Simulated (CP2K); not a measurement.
# NEXAFS of hydroxyacetonitrile from linear-response TDDFT, part 2 of 3

Wanted: line positions and strengths at the C K and N K edges of hydroxyacetonitrile.

CP2K 2026.2; core excitations of hydroxyacetonitrile by linear-response TDDFT with core-valence separation.

So far. Step 2 (Geometry): The optimisation converged. Bond lengths (Å): N1–C2 1.164, C2–C3 1.469, C3–O4 1.428, C–H 1.098 to 1.104, O–H 0.974. Step 4 (GW2X correction, C K edge): Against PBEh(45%) in aug-cc-pVDZ, the leading lines move by +6.76 eV (C2, to 288.96) and +6.55 eV (C3, to 291.68).

### 5. N K edge, PBEh(45%), aug-cc-pVDZ

Level of this step: core excitations by linear-response TDDFT with core-valence separation, all-electron GAPW, PBEh(45%) (CP2K).

One atom of each bonding pattern is excited: N1 (bonded to C).

run.inp

```
&GLOBAL
  PROJECT mol
  RUN_TYPE ENERGY
  PRINT_LEVEL LOW
  PREFERRED_DIAG_LIBRARY SCALAPACK
&END GLOBAL
&FORCE_EVAL
  &DFT
    BASIS_SET_FILE_NAME EMSL_BASIS_SETS
    POTENTIAL_FILE_NAME POTENTIAL
    AUTO_BASIS RI_XAS MEDIUM
    CHARGE 0
    &MGRID
      CUTOFF 300
      REL_CUTOFF 50
      NGRIDS 5
    &END MGRID
    &QS
      METHOD GAPW
    &END QS
    &POISSON
      PERIODIC NONE
      PSOLVER WAVELET
    &END POISSON
    &SCF
      SCF_GUESS RESTART
      EPS_SCF 1.0E-07
      MAX_SCF 60
    &END SCF
    &XC
      &XC_FUNCTIONAL
        &HYB_GGA_XC_PBEH
          _BETA 0.45
        &END HYB_GGA_XC_PBEH
      &END XC_FUNCTIONAL
      &HF
        FRACTION 0.45
        &MEMORY
          MAX_MEMORY 4800
        &END MEMORY
      &END HF
    &END XC
    &XAS_TDP
      &DONOR_STATES
        DEFINE_EXCITED BY_INDEX
        ATOM_LIST 1
        STATE_TYPES 1s
        N_SEARCH 4
        LOCALIZE
      &END DONOR_STATES
      TAMM_DANCOFF T
      N_EXCITED 30
      GRID N 150 200
      &KERNEL
        RI_REGION 3
        &XC_FUNCTIONAL
          &HYB_GGA_XC_PBEH
            _BETA 0.45
          &END HYB_GGA_XC_PBEH
        &END XC_FUNCTIONAL
        &EXACT_EXCHANGE
          FRACTION 0.45
        &END EXACT_EXCHANGE
      &END KERNEL
    &END XAS_TDP
    &LOCALIZE
    &END LOCALIZE
  &END DFT
  &SUBSYS
    &CELL
      ABC 12 12 12
      PERIODIC NONE
    &END CELL
    &TOPOLOGY
      &CENTER_COORDINATES
      &END CENTER_COORDINATES
    &END TOPOLOGY
    &COORD
      N     2.183340   -0.562324    0.122900
      C     1.128398   -0.075728    0.054841
      C    -0.245933    0.436054   -0.025302
      O    -1.157090   -0.569383   -0.471771
      H    -0.294905    1.247125   -0.764342
      H    -0.530890    0.856891    0.954751
      H    -1.082920   -1.332636    0.128922
    &END COORD
    &KIND N
      BASIS_SET aug-cc-pVDZ
      POTENTIAL ALL
    &END KIND
    &KIND C
      BASIS_SET aug-cc-pVDZ
      POTENTIAL ALL
    &END KIND
    &KIND O
      BASIS_SET aug-cc-pVDZ
      POTENTIAL ALL
    &END KIND
    &KIND H
      BASIS_SET aug-cc-pVDZ
      POTENTIAL ALL
    &END KIND
  &END SUBSYS
&END FORCE_EVAL
```

The run is started by

```sh
OMP_NUM_THREADS=2 cp2k.psmp -i run.inp -o run.out
```

Numbers of over 12 decimals in the logs are rounded to 6 here.

Output:

```text
 [... SCF ...]
 Total energy:                                              -207.757651
 [...]
  # Start of calculations for donor state of type 1s for atom   1 of kind N
    The following localized MO(s) have been associated with the donor state(s)
    based on the overlap with the components of a minimal STO basis:
                                             Spin   MO index     overlap(sum)
                                                1          2          0.99390
    The next best overlap for spin 1 is 0.00000 for MO with index    1
    Mulliken population analysis retricted to the associated MO(s) yields:
                                                  Spin  MO index     charge
                                                     1         2      0.994
    Calculations done:
    First singlet XAS excitation energy (eV):                395.386157
  !===========================================================================!
  !     End of TDDFPT driven X-rays absorption spectroscopy calculations      !
  !===========================================================================!
 ENERGY| Total FORCE_EVAL ( QS ) energy [hartree]           -207.757651
```

Elapsed: 12 s, on 2 threads of Arm Neoverse V1, shared host; peak memory 1.2 GiB.

119 basis functions. The leading line of an atom is its first one with 35 % of the strongest within 2.5 eV of its lowest line over the strength cut. The first lines with a strength over 0.0015, states within 0.01 eV together:

| atom | energy (eV) | states | strength, one atom |
| --- | --- | --- | --- |
| N1 (bonded to C) | 395.39 | 1 | 0.0547 |
|  | 395.92 | 1 | 0.0545 |
|  | 401.53 | 1 | 0.0044 |
|  | 401.60 | 1 | 0.0027 |
|  | 401.87 | 1 | 0.0028 |
|  | 401.99 | 1 | 0.0038 |
|  | 404.01 | 1 | 0.0048 |

On this uncorrected scale the thresholds (GW2X ionisation energy less its shift, from the run below) lie at N1 401.1 eV; lines above them are discretised continuum.

Broadened with Gaussians of full width 0.5 eV, alike atoms added (oscillator strength per eV; rows of zeros left out):

```csv
E (eV),sum
394.75,0.001
395.00,0.020
395.25,0.084
395.50,0.104
395.75,0.099
396.00,0.096
396.25,0.030
396.50,0.002
399.00,0.001
399.25,0.001
400.00,0.001
400.25,0.002
400.50,0.003
400.75,0.002
401.00,0.001
401.25,0.005
401.50,0.015
401.75,0.019
402.00,0.014
402.25,0.005
402.50,0.001
402.75,0.002
403.00,0.002
403.25,0.002
403.50,0.003
403.75,0.007
404.00,0.020
404.25,0.025
404.50,0.018
404.75,0.008
405.00,0.005
405.25,0.004
405.50,0.001
405.75,0.001
406.00,0.001
406.25,0.003
406.50,0.011
406.75,0.016
407.00,0.007
407.25,0.001
407.50,0.001
407.75,0.001
408.00,0.002
408.25,0.003
408.50,0.001
409.25,0.001
```

### 6. GW2X correction, N K edge

Changed: GW2X switched on. The orbitals of the earlier run with this functional and basis are copied in, so most of the SCF is skipped.

Changes to run.inp since step 5:

```diff
@@ -64,2 +64,4 @@
       &END KERNEL
+      &GW2X
+      &END GW2X
     &END XAS_TDP
```

Output:

```text
 [... SCF ...]
 Total energy:                                              -207.757651
 [...]
  # Start of calculations for donor state of type 1s for atom   1 of kind N
    The following localized MO(s) have been associated with the donor state(s)
    based on the overlap with the components of a minimal STO basis:
                                             Spin   MO index     overlap(sum)
                                                1          2          0.99390
[...]
4                        0.000047
      Final GW2X shift for this donor MO (eV):   5.567932
    Calculations done:
    First singlet XAS excitation energy (eV):                400.954089
    Ionization potentials for XPS (GW2X):                    406.641274
  !===========================================================================!
  !     End of TDDFPT driven X-rays absorption spectroscopy calculations      !
  !===========================================================================!
 ENERGY| Total FORCE_EVAL ( QS ) energy [hartree]           -206.790297
```

Run time: 13 s. Hardware: 2 threads; peak memory 1.2 GiB; 20 s of CPU time.

The closing ENERGY line (-206.790 Ha) differs from the SCF total energy (-207.758 Ha); it is printed after the GW2X step and isn't used here.

Against PBEh(45%) in aug-cc-pVDZ, the leading line moves by +5.56 eV, to 400.95 eV.

```csv
atom,GW2X shift (eV),core ionisation energy (eV),leading line (eV),term value (eV)
N1,5.57,406.64,400.95,5.69
```

### 7. Another functional, C K edge

Changed: functional from PBEh(45%) to PBE0.

run.inp

```
&GLOBAL
  PROJECT mol
  RUN_TYPE ENERGY
  PRINT_LEVEL LOW
  PREFERRED_DIAG_LIBRARY SCALAPACK
&END GLOBAL
&FORCE_EVAL
  &DFT
    BASIS_SET_FILE_NAME EMSL_BASIS_SETS
    POTENTIAL_FILE_NAME POTENTIAL
    AUTO_BASIS RI_XAS MEDIUM
    CHARGE 0
    &MGRID
      CUTOFF 300
      REL_CUTOFF 50
      NGRIDS 5
    &END MGRID
    &QS
      METHOD GAPW
    &END QS
    &POISSON
      PERIODIC NONE
      PSOLVER WAVELET
    &END POISSON
    &SCF
      SCF_GUESS ATOMIC
      EPS_SCF 1.0E-07
      MAX_SCF 60
    &END SCF
    &XC
      &XC_FUNCTIONAL
        &HYB_GGA_XC_PBEH
        &END HYB_GGA_XC_PBEH
      &END XC_FUNCTIONAL
      &HF
        FRACTION 0.25
        &MEMORY
          MAX_MEMORY 4800
        &END MEMORY
      &END HF
    &END XC
    &XAS_TDP
      &DONOR_STATES
        DEFINE_EXCITED BY_INDEX
        ATOM_LIST 2 3
        STATE_TYPES 1s 1s
        N_SEARCH 4
        LOCALIZE
      &END DONOR_STATES
      TAMM_DANCOFF T
      N_EXCITED 30
      GRID C 150 200
      &KERNEL
        RI_REGION 3
        &XC_FUNCTIONAL
          &HYB_GGA_XC_PBEH
          &END HYB_GGA_XC_PBEH
        &END XC_FUNCTIONAL
        &EXACT_EXCHANGE
          FRACTION 0.25
        &END EXACT_EXCHANGE
      &END KERNEL
    &END XAS_TDP
    &LOCALIZE
    &END LOCALIZE
  &END DFT
  &SUBSYS
    &CELL
      ABC 12 12 12
      PERIODIC NONE
    &END CELL
    &TOPOLOGY
      &CENTER_COORDINATES
      &END CENTER_COORDINATES
    &END TOPOLOGY
    &COORD
      N     2.183340   -0.562324    0.122900
      C     1.128398   -0.075728    0.054841
      C    -0.245933    0.436054   -0.025302
      O    -1.157090   -0.569383   -0.471771
      H    -0.294905    1.247125   -0.764342
      H    -0.530890    0.856891    0.954751
      H    -1.082920   -1.332636    0.128922
    &END COORD
    &KIND N
      BASIS_SET aug-cc-pVDZ
      POTENTIAL ALL
    &END KIND
    &KIND C
      BASIS_SET aug-cc-pVDZ
      POTENTIAL ALL
    &END KIND
    &KIND O
      BASIS_SET aug-cc-pVDZ
      POTENTIAL ALL
    &END KIND
    &KIND H
      BASIS_SET aug-cc-pVDZ
      POTENTIAL ALL
    &END KIND
  &END SUBSYS
&END FORCE_EVAL
```

Output:

```text
 [... SCF ...]
 Total energy:                                              -207.751627
 [...]
  # Start of calculations for donor state of type 1s for atom   2 of kind C
    The following localized MO(s) have been associated with the donor state(s)
    based on the overlap with the components of a minimal STO basis:
                                             Spin   MO index     overlap(sum)
                                                1          4          0.99627
[...]
Mulliken population analysis retricted to the associated MO(s) yields:
                                                  Spin  MO index     charge
                                                     1         3      0.993
    Calculations done:
    First singlet XAS excitation energy (eV):                278.916291
  !===========================================================================!
  !     End of TDDFPT driven X-rays absorption spectroscopy calculations      !
  !===========================================================================!
 ENERGY| Total FORCE_EVAL ( QS ) energy [hartree]           -207.751627
```

Run time: 45 s. Hardware: 2 threads; peak memory 1.2 GiB; 73 s of CPU time.

Against PBEh(45%) in aug-cc-pVDZ, the leading lines move by -5.44 eV (C2, to 276.76) and -6.21 eV (C3, to 278.92); the strength of C2's goes from 0.0491 to 0.0343. The next line of C2 over the strength cut lies 0.50 eV higher, against 0.31.

### 8. Another functional, N K edge

Changed: functional from PBEh(45%) to PBE.

Changes to run.inp since step 5:

```diff
@@ -25,3 +25,3 @@
     &SCF
-      SCF_GUESS RESTART
+      SCF_GUESS ATOMIC
       EPS_SCF 1.0E-07
@@ -31,12 +31,5 @@
       &XC_FUNCTIONAL
-        &HYB_GGA_XC_PBEH
-          _BETA 0.45
-        &END HYB_GGA_XC_PBEH
+        &PBE
+        &END PBE
       &END XC_FUNCTIONAL
-      &HF
-        FRACTION 0.45
-        &MEMORY
-          MAX_MEMORY 4800
-        &END MEMORY
-      &END HF
     &END XC
@@ -56,9 +49,5 @@
         &XC_FUNCTIONAL
-          &HYB_GGA_XC_PBEH
-            _BETA 0.45
-          &END HYB_GGA_XC_PBEH
+          &PBE
+          &END PBE
         &END XC_FUNCTIONAL
-        &EXACT_EXCHANGE
-          FRACTION 0.45
-        &END EXACT_EXCHANGE
       &END KERNEL
```

Output:

```text
 [... SCF ...]
 Total energy:                                              -207.748781
 [...]
  # Start of calculations for donor state of type 1s for atom   1 of kind N
    The following localized MO(s) have been associated with the donor state(s)
    based on the overlap with the components of a minimal STO basis:
                                             Spin   MO index     overlap(sum)
                                                1          2          0.99091
    The next best overlap for spin 1 is 0.00000 for MO with index    1
    Mulliken population analysis retricted to the associated MO(s) yields:
                                                  Spin  MO index     charge
                                                     1         2      0.991
    Calculations done:
    First singlet XAS excitation energy (eV):                380.045756
  !===========================================================================!
  !     End of TDDFPT driven X-rays absorption spectroscopy calculations      !
  !===========================================================================!
 ENERGY| Total FORCE_EVAL ( QS ) energy [hartree]           -207.748781
```

It took 36 s on 2 threads; peak memory 0.95 GiB.

Against PBEh(45%) in aug-cc-pVDZ, the leading line moves by -15.34 eV, to 380.05 eV; the strength of N1's goes from 0.0547 to 0.0163, so the two may not be the same state. The next line of N1 over the strength cut lies 0.71 eV higher, against 0.53.

### 9. GW2X on another functional, C K edge

Changed: functional from PBEh(45%) to PBE0 and GW2X switched on. The orbitals of the earlier run with this functional and basis are copied in, so most of the SCF is skipped.

run.inp

```
&GLOBAL
  PROJECT mol
  RUN_TYPE ENERGY
  PRINT_LEVEL LOW
  PREFERRED_DIAG_LIBRARY SCALAPACK
&END GLOBAL
&FORCE_EVAL
  &DFT
    BASIS_SET_FILE_NAME EMSL_BASIS_SETS
    POTENTIAL_FILE_NAME POTENTIAL
    AUTO_BASIS RI_XAS MEDIUM
    CHARGE 0
    &MGRID
      CUTOFF 300
      REL_CUTOFF 50
      NGRIDS 5
    &END MGRID
    &QS
      METHOD GAPW
    &END QS
    &POISSON
      PERIODIC NONE
      PSOLVER WAVELET
    &END POISSON
    &SCF
      SCF_GUESS RESTART
      EPS_SCF 1.0E-07
      MAX_SCF 60
    &END SCF
    &XC
      &XC_FUNCTIONAL
        &HYB_GGA_XC_PBEH
        &END HYB_GGA_XC_PBEH
      &END XC_FUNCTIONAL
      &HF
        FRACTION 0.25
        &MEMORY
          MAX_MEMORY 4800
        &END MEMORY
      &END HF
    &END XC
    &XAS_TDP
      &DONOR_STATES
        DEFINE_EXCITED BY_INDEX
        ATOM_LIST 2 3
        STATE_TYPES 1s 1s
        N_SEARCH 4
        LOCALIZE
      &END DONOR_STATES
      TAMM_DANCOFF T
      N_EXCITED 30
      GRID C 150 200
      &KERNEL
        RI_REGION 3
        &XC_FUNCTIONAL
          &HYB_GGA_XC_PBEH
          &END HYB_GGA_XC_PBEH
        &END XC_FUNCTIONAL
        &EXACT_EXCHANGE
          FRACTION 0.25
        &END EXACT_EXCHANGE
      &END KERNEL
      &GW2X
      &END GW2X
    &END XAS_TDP
    &LOCALIZE
    &END LOCALIZE
  &END DFT
  &SUBSYS
    &CELL
      ABC 12 12 12
      PERIODIC NONE
    &END CELL
    &TOPOLOGY
      &CENTER_COORDINATES
      &END CENTER_COORDINATES
    &END TOPOLOGY
    &COORD
      N     2.183340   -0.562324    0.122900
      C     1.128398   -0.075728    0.054841
      C    -0.245933    0.436054   -0.025302
      O    -1.157090   -0.569383   -0.471771
      H    -0.294905    1.247125   -0.764342
      H    -0.530890    0.856891    0.954751
      H    -1.082920   -1.332636    0.128922
    &END COORD
    &KIND N
      BASIS_SET aug-cc-pVDZ
      POTENTIAL ALL
    &END KIND
    &KIND C
      BASIS_SET aug-cc-pVDZ
      POTENTIAL ALL
    &END KIND
    &KIND O
      BASIS_SET aug-cc-pVDZ
      POTENTIAL ALL
    &END KIND
    &KIND H
      BASIS_SET aug-cc-pVDZ
      POTENTIAL ALL
    &END KIND
  &END SUBSYS
&END FORCE_EVAL
```

Output:

```text
 [... SCF ...]
 Total energy:                                              -207.751627
 [...]
  # Start of calculations for donor state of type 1s for atom   2 of kind C
    The following localized MO(s) have been associated with the donor state(s)
    based on the overlap with the components of a minimal STO basis:
                                             Spin   MO index     overlap(sum)
                                                1          4          0.99627
[...]
3                        0.007374
      Final GW2X shift for this donor MO (eV):  13.714664
    Calculations done:
    First singlet XAS excitation energy (eV):                292.630954
    Ionization potentials for XPS (GW2X):                    295.285419
  !===========================================================================!
  !     End of TDDFPT driven X-rays absorption spectroscopy calculations      !
  !===========================================================================!
 ENERGY| Total FORCE_EVAL ( QS ) energy [hartree]           -206.781383
```

It took 17 s on 2 threads; peak memory 1.2 GiB; 28 s of CPU time.

The closing ENERGY line (-206.781 Ha) differs from the SCF total energy (-207.752 Ha); it is printed after the GW2X step and isn't used here.

Against PBEh(45%) in aug-cc-pVDZ, the leading lines move by +8.51 eV (C2, to 290.71) and +7.50 eV (C3, to 292.63). The next line of C2 over the strength cut lies 0.50 eV higher, against 0.31.

| atom | GW2X shift (eV) | core ionisation energy (eV) | leading line (eV) | term value (eV) |
| --- | --- | --- | --- | --- |
| C2 | 13.95 | 294.00 | 290.71 | 3.29 |
| C3 | 13.71 | 295.29 | 292.63 | 2.66 |

[end of part 2 of 3]

[Banner, clock and machine lines of the logs are left out without a mark of their own.]

[Logs are printed without paths, hosts, clocks, repeated set-up lines and the standing remarks that a program may print on its own settings, such as how far it seeks lower states.]

[Hosts, paths, dates, database ids (printed as entryN), source tags and the programs' standing remarks are cut or masked in the printed files.]
